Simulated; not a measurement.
## Electron–phonon scattering in SrAgB in the AlB2 type

The plan: relax SrAgB in the AlB2 type, check its phonons, and, if the lattice is stable, compute its Eliashberg function and ρ(T).

Program: an electronic-structure code. Level of theory: DFT PBE, scalar-relativistic, plane waves, PAW. Results are calculated unless marked as measured.

The structure was built from a prototype and need not be the compound's stable phase.

## Step 1: Starting point

Symmetry: P-6m2, No. 187, hexagonal system. The conventional cell has a = 4.453 Å, b = 4.453 Å, c = 4.676 Å, α = 90.00°, β = 90.00°, γ = 120.00°. Sr has 6 B at 3.47 Å and 6 Ag at 3.47 Å nearest. B has 3 Ag at 2.57 Å and 6 Sr at 3.47 Å nearest. Ag has 3 B at 2.57 Å and 6 Sr at 3.47 Å nearest. Farther neighbours are not listed.

## Step 2: Rough relaxation

Large forces or a large pressure at the start call for a first relaxation with loose thresholds.

Input file input.yaml:

```yaml
crystal:
  lattice:
    - [4.45301, 0.0, 0.0]
    - [-2.2265, 3.85642, 0.0]
    - [0.0, 0.0, 4.67566]
  atoms:
    - { symbol: Sr, position: [0.0, 0.0, 0.0] }
    - { symbol: B, position: [0.33333333, 0.66666667, 0.5] }
    - { symbol: Ag, position: [0.66666667, 0.33333333, 0.5] }
kpoints:
  mp_grid: { grid: [6, 6, 4] }
hamiltonian:
  xc: pbe
scf:
  occupations: { method: gaussian, width: 0.1 }
output:
  forces: true
  stress: true
  eigenvalues: true
relax:
  adjacent_minimum: "off"
  f_tol: 0.05
  max_steps: 80
  cell: { stress_tol: 0.5 }
```

Started as:

```console
$ dft run input.yaml --threads 4 --pin off --max-ram 10240MiB --backend cpu --events-out ev --progress --plain --runs-dir out
```

Numbers of over 12 decimals in the logs are rounded to 6 here.

Output:

```text
The last accepted step is kept in <dir> (removed where the run ends without a failure and the disk answers)
Engine: dft, aarch64-unknown-linux-gnu
Pseudopotentials: kind: paw
Pseudopotential: Sr, paw, valence charge 10, recommended cutoff 420 eV (normal), Sr.paw
Pseudopotential: B, paw, valence charge 3, recommended cutoff 420 eV (normal), B.paw
Pseudopotential: Ag, paw, valence charge 19, recommended cutoff 420 eV (normal), Ag.paw
Functional definition: PBE
  parameter kappa = 0.804
  parameter beta = 0.066725
  exchange = pbe_x(kappa = kappa, mu = beta*pi^2/3)
  correlation = pbe_c(beta = beta)
Crystal: 3 atoms, lattice volume = 80.294 Å³
Basis set: ecut = 420 eV, 1545 PW (Γ), exchange–correlation on 60×60×64 points (8 copies of the dense FFT grid, shifted against one another)
Bands: 20, of which v1, the nominal top of the filled ones, is band 16 counted from 1 (15 counted from 0)
Symmetry: 12 space group operations
Space group: P-6m2 (ITA 187), of the structure as read, at distance tolerance 4.3e-5 Å
k-points: 21 of 144 (time reversal used)
Non-local potential: Sr, projectors of the file, l = 0: 3, l = 1: 2, l = 2: 2
Non-local potential: B, projectors of the file, l = 0: 2, l = 1: 2, l = 2: 1
Non-local potential: Ag, projectors of the file, l = 0: 3, l = 1: 2, l = 2: 2, l = 3: 1
PAW form: soft (Blöchl's): semilocal exchange-correlation on the pseudo side does not see the compensation charge
PAW one-centre angular grid: Sr, 110 points (default); XC on 64 Gauss nodes
PAW one-centre angular grid: B, 110 points (default); XC on 64 Gauss nodes
PAW one-centre angular grid: Ag, 590 points (default); XC on 64 Gauss nodes
Initial density: superposition of atomic densities (neutral atoms: chi_scale 0, normalization atom), corrected by the library's trained network
Initial wavefunctions: pseudopotential atomic-orbital guess
Functional: x = pbe(κ = 0.804, μ = 0.219515), c = pbe(β = 0.066725)
SCF iter   1: F=—  HF=-11289.022448 eV  |F-HF|=—  |Δ(HF+E_count)|=         —  Δρ=1.86e-3  dr2=7.47e-3  ethr=1.77e-3  ⟨swp⟩=6.2  Hψ=2305  notcnv=0
preconditioner: auto → Kerker (q_TF=auto, 2.340 Å⁻¹)  [metal: Δε(μ)=0.046 eV  Ē_g=10.006 eV  σ=0.100 eV  W_gap=0.25  n_scr=20 (ndim 8)  ℏωp=19.4 eV  f_vac=0.000  D(μ)=4.06/eV (n_scr^D=28)]
SCF iter   2: F=—  HF=-11289.023645 eV  |F-HF|=—  |Δ(HF+E_count)|=   1.20e-3  Δρ=1.41e-3  dr2=5.24e-3  ethr=2.33e-5  ⟨swp⟩=2.0  Hψ=710  notcnv=0
SCF iter   3: F=—  HF=-11289.023034 eV  |F-HF|=—  |Δ(HF+E_count)|=   6.10e-4  Δρ=1.18e-3  dr2=1.13e-3  ethr=1.64e-5  ⟨swp⟩=2.0  Hψ=566  notcnv=0
SCF iter   4: F=—  HF=-11289.022883 eV  |F-HF|=—  |Δ(HF+E_count)|=   1.51e-4  Δρ=5.82e-4  dr2=3.61e-4  ethr=3.53e-6  ⟨swp⟩=2.8  Hψ=734  notcnv=0
SCF iter   5: F=—  HF=-11289.022845 eV  |F-HF|=—  |Δ(HF+E_count)|=   3.89e-5  Δρ=1.86e-4  dr2=8.17e-5  ethr=1.13e-6  ⟨swp⟩=2.0  Hψ=589  notcnv=0
SCF iter   6: F=—  HF=-11289.022823 eV  |F-HF|=—  |Δ(HF+E_count)|=   2.16e-5  Δρ=5.36e-5  dr2=3.77e-6  ethr=2.55e-7  ⟨swp⟩=2.0  Hψ=484  notcnv=0
SCF iter   7: F=—  HF=-11289.022824 eV  |F-HF|=—  |Δ(HF+E_count)|=   1.31e-6  Δρ=1.46e-5  dr2=1.79e-7  ethr=1.18e-8  ⟨swp⟩=2.0  Hψ=587  notcnv=0
SCF iter   8: F=-11289.022824 eV  HF=-11289.022824 eV  |F-HF|=2.60e-8  |Δ(HF+E_count)|=   1.40e-7  Δρ=5.80e-6  dr2=4.43e-8  ethr=3.13e-10  ⟨swp⟩=6.8  Hψ=1932  notcnv=0
SCF 1 converged in 8 iterations: F = -11289.022824 eV  dr2 = 4.43e-8
  greatest PAW one-centre occupation: 1.001 electrons in one spin orbital (limit 2), on the Ag atom at site 2 (counted from 0), in its partial waves of l = 0
relax step   1: F+E_penalty+E_count = -11289.02282436 eV  Δ(F+E_penalty+E_count) = +0.000e0 eV  max|allowed force component| = 3.633e-17 eV/Å  Δτ_max = 0.0000 Å  P = -8.323 GPa  Ω = 80.294 Å³  (8 SCF iters, dr2 threshold 1.00e-7 eV, accepted)
Crystal: 3 atoms, lattice volume = 69.983 Å³
Basis set: ecut = 420 eV, 1353 PW (Γ), exchange–correlation on 60×60×64 points (8 copies of the dense FFT grid, shifted against one another)
Initial density: handed on by an earlier stage of this run
Initial wavefunctions: those handed on with the density
iter 1 solved again at ethr=1.82e-3 eV; its pass at ethr=3.10e-3 eV (dr2=5.81e-1 eV) is discarded
SCF iter   1: F=—  HF=-11289.615249 eV  |F-HF|=—  |Δ(HF+E_count)|=         —  Δρ=2.18e-2  dr2=5.83e-1  ethr=1.82e-3  ⟨swp⟩=1.0  Hψ=2749  notcnv=0
preconditioner: auto → Kerker (q_TF=auto, 2.395 Å⁻¹)  [metal: Δε(μ)=0.014 eV  Ē_g=10.137 eV  σ=0.100 eV  W_gap=0.08  n_scr=20 (ndim 8)  ℏωp=20.8 eV  f_vac=0.000  D(μ)=3.03/eV (n_scr^D=22)]
SCF iter   2: F=—  HF=-11289.498166 eV  |F-HF|=—  |Δ(HF+E_count)|=   1.17e-1  Δρ=7.06e-3  dr2=3.47e-2  ethr=1.82e-3  ⟨swp⟩=2.0  Hψ=648  notcnv=0
SCF iter   3: F=—  HF=-11289.489929 eV  |F-HF|=—  |Δ(HF+E_count)|=   8.24e-3  Δρ=3.48e-3  dr2=1.52e-2  ethr=1.09e-4  ⟨swp⟩=2.0  Hψ=848  notcnv=0
SCF iter   4: F=—  HF=-11289.484920 eV  |F-HF|=—  |Δ(HF+E_count)|=   5.01e-3  Δρ=8.37e-4  dr2=7.76e-4  ethr=4.74e-5  ⟨swp⟩=2.8  Hψ=709  notcnv=0  defer=1
SCF iter   5: F=—  HF=-11289.484721 eV  |F-HF|=—  |Δ(HF+E_count)|=   1.99e-4  Δρ=2.64e-4  dr2=5.38e-5  ethr=2.42e-6  ⟨swp⟩=2.7  Hψ=718  notcnv=0  defer=1
SCF iter   6: F=—  HF=-11289.484742 eV  |F-HF|=—  |Δ(HF+E_count)|=   2.14e-5  Δρ=5.17e-5  dr2=2.59e-6  ethr=1.68e-7  ⟨swp⟩=2.3  Hψ=647  notcnv=0  defer=1
SCF iter   7: F=—  HF=-11289.484743 eV  |F-HF|=—  |Δ(HF+E_count)|=   6.15e-7  Δρ=1.65e-5  dr2=3.53e-7  ethr=9.37e-10  ⟨swp⟩=8.0  Hψ=2125  notcnv=0
SCF iter   8: F=-11289.484743 eV  HF=-11289.484743 eV  |F-HF|=4.61e-9  |Δ(HF+E_count)|=   8.13e-9  Δρ=4.84e-6  dr2=3.31e-8  ethr=9.37e-10  ⟨swp⟩=5.0  Hψ=1509  notcnv=0
SCF 2 converged in 8 iterations: F = -11289.484743 eV  dr2 = 3.31e-8
relax step   2: F+E_penalty+E_count = -11289.48474300 eV  Δ(F+E_penalty+E_count) = -4.619e-1 eV  max|allowed force component| = 5.281e-17 eV/Å  Δτ_max = 0.0000 Å  P = -5.098 GPa  Ω = 69.983 Å³  energy of the carried Pulay correction = +2.522e-3 eV  (8 SCF iters, dr2 threshold 3.00e-7 eV, accepted)
Crystal: 3 atoms, lattice volume = 61.701 Å³
Basis set: ecut = 420 eV, 1215 PW (Γ), exchange–correlation on 60×60×64 points (8 copies of the dense FFT grid, shifted against one another)
iter 1 solved again at ethr=1.86e-3 eV; its pass at ethr=3.10e-3 eV (dr2=5.95e-1 eV) is discarded
SCF iter   1: F=—  HF=-11289.771656 eV  |F-HF|=—  |Δ(HF+E_count)|=         —  Δρ=2.43e-2  dr2=6.01e-1  ethr=1.86e-3  ⟨swp⟩=1.0  Hψ=2550  notcnv=0
preconditioner: auto → Kerker (q_TF=auto, 2.445 Å⁻¹)  [metal: Δε(μ)=0.026 eV  Ē_g=10.538 eV  σ=0.100 eV  W_gap=0.14  n_scr=20 (ndim 8)  ℏωp=22.2 eV  f_vac=0.000  D(μ)=3.19/eV (n_scr^D=22)]
SCF iter   2: F=—  HF=-11289.644378 eV  |F-HF|=—  |Δ(HF+E_count)|=   1.27e-1  Δρ=7.59e-3  dr2=3.65e-2  ethr=1.86e-3  ⟨swp⟩=2.0  Hψ=678  notcnv=0
SCF iter   3: F=—  HF=-11289.635745 eV  |F-HF|=—  |Δ(HF+E_count)|=   8.63e-3  Δρ=3.85e-3  dr2=1.39e-2  ethr=1.14e-4  ⟨swp⟩=1.1  Hψ=610  notcnv=0
SCF iter   4: F=—  HF=-11289.631388 eV  |F-HF|=—  |Δ(HF+E_count)|=   4.36e-3  Δρ=8.10e-4  dr2=6.49e-4  ethr=4.36e-5  ⟨swp⟩=2.0  Hψ=573  notcnv=0  defer=1
SCF iter   5: F=—  HF=-11289.631240 eV  |F-HF|=—  |Δ(HF+E_count)|=   1.48e-4  Δρ=2.47e-4  dr2=3.81e-5  ethr=2.03e-6  ⟨swp⟩=2.8  Hψ=728  notcnv=0  defer=1
SCF iter   6: F=—  HF=-11289.631244 eV  |F-HF|=—  |Δ(HF+E_count)|=   3.28e-6  Δρ=4.27e-5  dr2=1.19e-6  ethr=1.19e-7  ⟨swp⟩=2.6  Hψ=717  notcnv=0  defer=1
SCF iter   7: F=-11289.631244 eV  HF=-11289.631244 eV  |F-HF|=8.89e-9  |Δ(HF+E_count)|=   5.10e-7  Δρ=1.09e-5  dr2=1.24e-7  ethr=9.37e-10  ⟨swp⟩=8.0  Hψ=2057  notcnv=0
SCF 3 converged in 7 iterations: F = -11289.631244 eV  dr2 = 1.24e-7
relax step   3: F+E_penalty+E_count = -11289.63124410 eV  Δ(F+E_penalty+E_count) = -1.465e-1 eV  max|allowed force component| = 1.218e-16 eV/Å  Δτ_max = 0.0000 Å  P = +1.138 GPa  Ω = 61.701 Å³  energy of the carried Pulay correction = +4.824e-3 eV  (7 SCF iters, dr2 threshold 3.00e-7 eV, accepted)
[...]
relax step   4: F+E_penalty+E_count = -11289.66016144 eV  Δ(F+E_penalty+E_count) = -2.892e-2 eV  max|allowed force component| = 3.284e-16 eV/Å  Δτ_max = 0.0000 Å  P = +0.873 GPa  Ω = 62.205 Å³  energy of the carried Pulay correction = +4.699e-3 eV  (6 SCF iters, dr2 threshold 3.00e-7 eV, accepted)
[...]
relax step   5: F+E_penalty+E_count = -11289.66414245 eV  Δ(F+E_penalty+E_count) = -3.981e-3 eV  max|allowed force component| = 1.089e-16 eV/Å  Δτ_max = 0.0000 Å  P = -0.200 GPa  Ω = 63.466 Å³  energy of the carried Pulay correction = +4.348e-3 eV  (6 SCF iters, dr2 threshold 3.00e-7 eV, accepted)
Basis set: ecut = 420 eV, 1263 PW (Γ), exchange–correlation on 54×54×64 points (8 copies of the dense FFT grid, shifted against one another)
Initial wavefunctions: pseudopotential atomic-orbital guess (no wavefunctions were taken with the density)
iter 1 solved again at ethr=1.99e-6 eV; its pass at ethr=3.10e-3 eV (dr2=6.36e-4 eV) is discarded
SCF iter   1: F=—  HF=-11289.661588 eV  |F-HF|=—  |Δ(HF+E_count)|=         —  Δρ=3.20e-4  dr2=9.86e-6  ethr=1.99e-6  ⟨swp⟩=3.3  Hψ=3372  notcnv=0
preconditioner: auto → Kerker (q_TF=auto, 2.434 Å⁻¹)  [metal: Δε(μ)=0.058 eV  Ē_g=10.695 eV  σ=0.100 eV  W_gap=0.32  n_scr=20 (ndim 8)  ℏωp=21.9 eV  f_vac=0.000  D(μ)=2.70/eV (n_scr^D=22)]
SCF iter   2: F=—  HF=-11289.661597 eV  |F-HF|=—  |Δ(HF+E_count)|=   8.82e-6  Δρ=1.62e-4  dr2=3.27e-6  ethr=3.08e-8  ⟨swp⟩=2.0  Hψ=745  notcnv=0
SCF iter   3: F=—  HF=-11289.661612 eV  |F-HF|=—  |Δ(HF+E_count)|=   1.45e-5  Δρ=5.31e-5  dr2=2.66e-7  ethr=1.02e-8  ⟨swp⟩=2.0  Hψ=531  notcnv=0
SCF iter   4: F=—  HF=-11289.661612 eV  |F-HF|=—  |Δ(HF+E_count)|=   6.16e-7  Δρ=4.57e-6  dr2=9.95e-9  ethr=8.30e-10  ⟨swp⟩=2.0  Hψ=752  notcnv=0
SCF iter   5: F=-11289.661612 eV  HF=-11289.661612 eV  |F-HF|=6.18e-11  |Δ(HF+E_count)|=   4.68e-9  Δρ=9.31e-7  dr2=9.34e-10  ethr=9.37e-12  ⟨swp⟩=6.0  Hψ=1943  notcnv=0
SCF 6 converged in 5 iterations: F = -11289.661612 eV  dr2 = 9.34e-10
relax step   6: F+E_penalty+E_count = -11289.66161234 eV  Δ(F+E_penalty+E_count) = +2.530e-3 eV  max|allowed force component| = 1.615e-16 eV/Å  Δτ_max = 0.0000 Å  P = -0.228 GPa  Ω = 63.466 Å³  stress off target by 4.71e-1 GPa  SCF on the basis re-selected at this cell (its energy is not comparable with the rows above)  (5 SCF iters)
basis re-selected at this cell: Δ(F+E_penalty+E_count) = +2.530e-3 eV, ΔP = -0.028 GPa vs the last step (what re-selecting the basis moved, of the pressure what is left beyond the Pulay correction that the steps carried, after the strain that the cell walked since its last selection, with what the two solves' SCF thresholds leave and, on support functions, any second-order correction that the steps lacked; it is no measure of the basis error at this ecutwfc). The dense FFT grid was sized anew with the basis: this SCF ran on 27×27×32 points, the steps before it on 30×30×32, so part of this shift can come from that change (see relax.cell in the input reference). [rest of the remark cut]
SCF converged after 5 iterations
Free energy (F): -11289.661612 eV
Harris-Foulkes:  -11289.661612 eV  (|F-HF|=6.18e-11)
Internal energy: -11289.648119 eV  (E = F + TS)
E sigma→0 (E₀):  -11289.654866 eV
Entropy (-TS):   -0.013493 eV (-4.498 meV/atom)
Fermi energy:    10.138921 eV
--- Per-component energies (eV) ---
  E_band       = -443.187745
  E_kinetic    = 813.127239
  E_local      = -3926.160566  (includes V_loc(G=0)·N_el)
  E_nonlocal   = 291.970295
  E_hartree    = 1630.969470
  E_xc         = -388.877274
  E_vxc        = -433.237255  (∫ρ·V_xc dr)
  E_paw        = -6672.475672  (= ΣΔE_a)
  E_vpaw       = -450.827529  (= ΣTr[D̂ρ^β])
  E_aug_tail   = 0.000304  (compensation charges beyond the density's cutoff)
  E_ewald      = -3038.201915
  E_smearing   = -0.013493  (= −TS)
  E_closure    = 0.000000  (closes the sum)
  Σ components = -11289.661612   (vs F -11289.661612, Δ=0.00e0)
--- Forces (eV/Å), atoms counted from 1 ---
  atom   1  Sr     0.00000000     0.00000000     0.00000000
  atom   2  B     -0.00000000    -0.00000000    -0.00000000
  atom   3  Ag     0.00000000     0.00000000     0.00000000
  max |Σ_I F_I| component: 1.82e-16 eV/Å
--- Stress (GPa, compression-positive) ---
       -0.107109      -0.000000      -0.000000
       -0.000000      -0.107109       0.000000
       -0.000000       0.000000      -0.470759
  P = ⅓ Tr σ = -0.2283 GPa (-2.283 kbar)
--- Band table (eV; the first three rows and the last of 21) ---
  k-point 0: bands = [... 12 lower, 5.1927, 5.1927, 9.7503, 11.2502, 11.9931, 11.9931, 13.7563, 15.1334]
  k-point 1: bands = [... 12 lower, 5.1844, 5.1844, 8.1748, 12.3524, 12.3524, 12.4596, 14.2831, 14.3993]
  k-point 2: bands = [... 12 lower, 5.1731, 5.6245, 6.8741, 12.9744, 12.9744, 13.1506, 13.8825, 13.8825]
  k-point 20: bands = [... 12 lower, 5.0244, 6.7815, 6.9387, 8.7720, 10.1021, 10.9396, 15.5879, 15.6285]
--- Relaxed structure (5 steps of the walk, 5 accepted, 1 SCFs on fresh bases) ---
  F+E_penalty+E_count = -11289.66161234 eV   max|allowed force component| = 1.615e-16 eV/Å   (the final SCF, on the basis selected at the relaxed cell)
  cell:  # Å, volume = 63.4656 Å³
    - [3.964699, -2.570193767512755e-6, 0]
    - [-1.982347, 3.433531, -8.03101378068346e-18]
    - [0, -9.737081773898715e-18, 4.662164]
  atoms:
    - { symbol: Sr, position: [0, 0, 0] }
    - { symbol: B, position: [0.333333, 0.666667, 0.5] }
    - { symbol: Ag, position: [0.666667, 0.333333, 0.5] }
```

The job ended after 9.6 s (4 threads of Arm Neoverse V1, shared host; peak memory 0.4 GiB).

Relaxation path:

```
step  energy less that of the first step (eV)  largest force component (eV/Å)  pressure (GPa)  volume (Å³)
   1                                   0.0000                          0.0000           -8.32        80.29
   2                                  -0.4619                          0.0000           -5.10        69.98
   3                                  -0.6084                          0.0000            1.14        61.70
   4                                  -0.6373                          0.0000            0.87        62.20
   5                                  -0.6413                          0.0000           -0.20        63.47
  6*                                  -0.6388                          0.0000           -0.23        63.47
```

Relaxation steps marked * repeat the geometry before them on a plane-wave basis chosen anew for their cell, so energy and pressure can jump there.

Forces are held to the 12 operations that the run works with; a distortion that breaks them can't arise in this run.

```csv
"conventional cell, symmetrised",before,after,change
a (Å),4.453,3.965,-11.0 %
b (Å),4.453,3.965,-11.0 %
c (Å),4.676,4.662,-0.3 %
volume (Å³/atom),26.76,21.16,-21.0 %
```

Final coordinates:

```xyz
3
Lattice="3.9647 0.0000 0.0000 -1.9823 3.4335 0.0000 0.0000 0.0000 4.6622" Properties=species:S:1:pos:R:3 pbc="T T T"
Sr    0.0000    0.0000    0.0000
B     0.0000    2.2890    2.3311
Ag    1.9824    1.1445    2.3311
```

This step gave:

- pressure: -0.2283 GPa
- volume per atom: 21.16 Å³
- metallic on mesh: yes
- gap on the k-mesh: 0 eV

The largest force is now zero by symmetry and the largest stress component 0.47 GPa.

## Step 3: Relaxing cell and atoms

The structure is brought to rest under this functional.

input.yaml, the sections that differ from step 2:

```yaml
crystal:
  lattice:
    - [3.9646985486, -2.5702e-06, 0.0]
    - [-1.9823470485, 3.4335309465, 0.0]
    - [0.0, 0.0, 4.6621640719]
  atoms:
    - { symbol: Sr, position: [0.0, 0.0, 0.0] }
    - { symbol: B, position: [0.3333333333, 0.6666666667, 0.5] }
    - { symbol: Ag, position: [0.6666666667, 0.3333333333, 0.5] }
kpoints:
  mp_grid: { grid: [9, 9, 6] }
relax:
  adjacent_minimum: "off"
  f_tol: 0.005
  max_steps: 80
  cell: { stress_tol: 0.05 }
# hamiltonian, scf, output: as in step 2
```

Output:

```text
[the first part of the log is left out]
  E_vxc        = -433.212518  (∫ρ·V_xc dr)
  E_paw        = -6672.597074  (= ΣΔE_a)
  E_vpaw       = -451.017669  (= ΣTr[D̂ρ^β])
  E_aug_tail   = 0.000308  (compensation charges beyond the density's cutoff)
  E_ewald      = -3051.359071
  E_smearing   = -0.014470  (= −TS)
  E_closure    = -0.000000  (closes the sum)
  Σ components = -11289.621309   (vs F -11289.621309, Δ=0.00e0)
[...]
--- Stress (GPa, compression-positive) ---
       -0.013484       0.000000      -0.000000
       -0.000000      -0.013484       0.000000
       -0.000000       0.000000      -0.043356
  P = ⅓ Tr σ = -0.0234 GPa (-0.234 kbar)
--- Band table (eV; the first three rows and the last of 48) ---
[...]
--- Relaxed structure (4 steps of the walk, 4 accepted, 1 SCFs on fresh bases) ---
[...]
cell:  # Å, volume = 63.1094 Å³
    - [4.017850, -2.6046223085626476e-6, 1.3455951718392445e-18]
    - [-2.008923, 3.479561, -6.727968304863747e-19]
    - [1.5823108336239446e-18, 0, 4.514149]
  atoms:
    - { symbol: Sr, position: [0, 0, 0] }
    - { symbol: B, position: [0.333333, 0.666667, 0.500000] }
    - { symbol: Ag, position: [0.666667, 0.333333, 0.500000] }
```

Wall time 11 s (4 threads); peak memory 0.43 GiB; 39 s of CPU time.

Step by step:

| step | energy less that of the first step (eV) | largest force component (eV/Å) | pressure (GPa) | volume (Å³) |
| --- | --- | --- | --- | --- |
| 1 | 0.0000 | 0.0000 | -0.14 | 63.47 |
| 2 | -0.0056 | 0.0000 | 0.37 | 62.82 |
| 3 | -0.0072 | 0.0000 | -0.43 | 63.55 |
| 4 | -0.0080 | 0.0000 | -0.02 | 63.11 |
| 5 | -0.0080 | 0.0000 | -0.02 | 63.11 |

The log counts 1 steps on a newly chosen plane-wave basis, not all of them marked here; energy and pressure can jump at such steps.

```csv
"conventional cell, symmetrised",before,after,change
a (Å),3.965,4.018,+1.3 %
b (Å),3.965,4.018,+1.3 %
c (Å),4.662,4.514,-3.2 %
volume (Å³/atom),21.16,21.04,-0.6 %
```

Final coordinates:

```xyz
3
Lattice="4.0178 0.0000 0.0000 -2.0089 3.4796 0.0000 0.0000 0.0000 4.5141" Properties=species:S:1:pos:R:3 pbc="T T T"
Sr    0.0000    0.0000    0.0000
B     0.0000    2.3197    2.2571
Ag    2.0089    1.1599    2.2571
```

This step gave:

- pressure: -0.02344 GPa
- volume per atom: 21.04 Å³

The largest force is now zero by symmetry and the largest stress component 0.043 GPa.

## Step 4: Relaxing tightly for phonons

No force is left; the cell is relaxed once more with another smearing and tight thresholds.

Input file input.yaml:

```yaml
crystal:
  lattice:
    - [4.0178499622, -2.6046e-06, 0.0]
    - [-2.0089227254, 3.4795614382, 0.0]
    - [0.0, 0.0, 4.5141491847]
  atoms:
    - { symbol: Sr, position: [0.0, 0.0, 0.0] }
    - { symbol: B, position: [0.3333333333, 0.6666666667, 0.5] }
    - { symbol: Ag, position: [0.6666666667, 0.3333333333, 0.5] }
kpoints:
  mp_grid: { grid: [9, 9, 6] }
hamiltonian:
  xc: pbe
scf:
  occupations: { method: methfessel_paxton, width: 0.2 }
output:
  forces: true
  stress: true
  eigenvalues: true
relax:
  adjacent_minimum: "off"
  f_tol: 0.001
  max_steps: 60
  cell: { stress_tol: 0.01 }
```

Output:

```text
[the first part of the log is left out]
  E_vxc        = -433.216790  (∫ρ·V_xc dr)
  E_paw        = -6672.604281  (= ΣΔE_a)
  E_vpaw       = -451.029917  (= ΣTr[D̂ρ^β])
  E_aug_tail   = 0.000308  (compensation charges beyond the density's cutoff)
  E_ewald      = -3051.896503
  E_smearing   = -0.003424  (= −TS)
  E_closure    = -0.000000  (closes the sum)
  Σ components = -11289.615455   (vs F -11289.615455, Δ=0.00e0)
[...]
--- Stress (GPa, compression-positive) ---
       -0.002008       0.000000      -0.000000
        0.000000      -0.002008       0.000000
       -0.000000       0.000000      -0.006544
  P = ⅓ Tr σ = -0.0035 GPa (-0.035 kbar)
--- Band table (eV; the first three rows and the last of 48) ---
[...]
--- Relaxed structure (4 steps of the walk, 4 accepted, 1 SCFs on fresh bases) ---
[...]
cell:  # Å, volume = 63.0862 Å³
    - [4.018842, -2.6052718740534233e-6, 0]
    - [-2.009419, 3.480420, 0]
    - [0, 0, 4.510267]
  atoms:
    - { symbol: Sr, position: [0, 0, 0] }
    - { symbol: B, position: [0.333333, 0.666667, 0.500000] }
    - { symbol: Ag, position: [0.666667, 0.333333, 0.500000] }
```

The job ended after 11 s (4 threads; peak memory 0.43 GiB).

Little changed from the start: no atom moved by 0.005 Å and no cell edge by 0.1 %.

Numbers from this step:

| Quantity | Value |
| --- | --- |
| pressure | -0.003520 GPa |
| volume per atom | 21.03 Å³ |

The largest force is now zero by symmetry and the largest stress component 0.0065 GPa, small enough for phonons.

(Part 1 of 3 ends here.)

[Logs are printed without paths, hosts, clocks, repeated set-up lines and the standing remarks that a program may print on its own settings, such as how far it seeks lower states.]

[Hosts, paths, dates, database ids (printed as entryN), source tags and the programs' standing remarks are cut or masked in the printed files.]
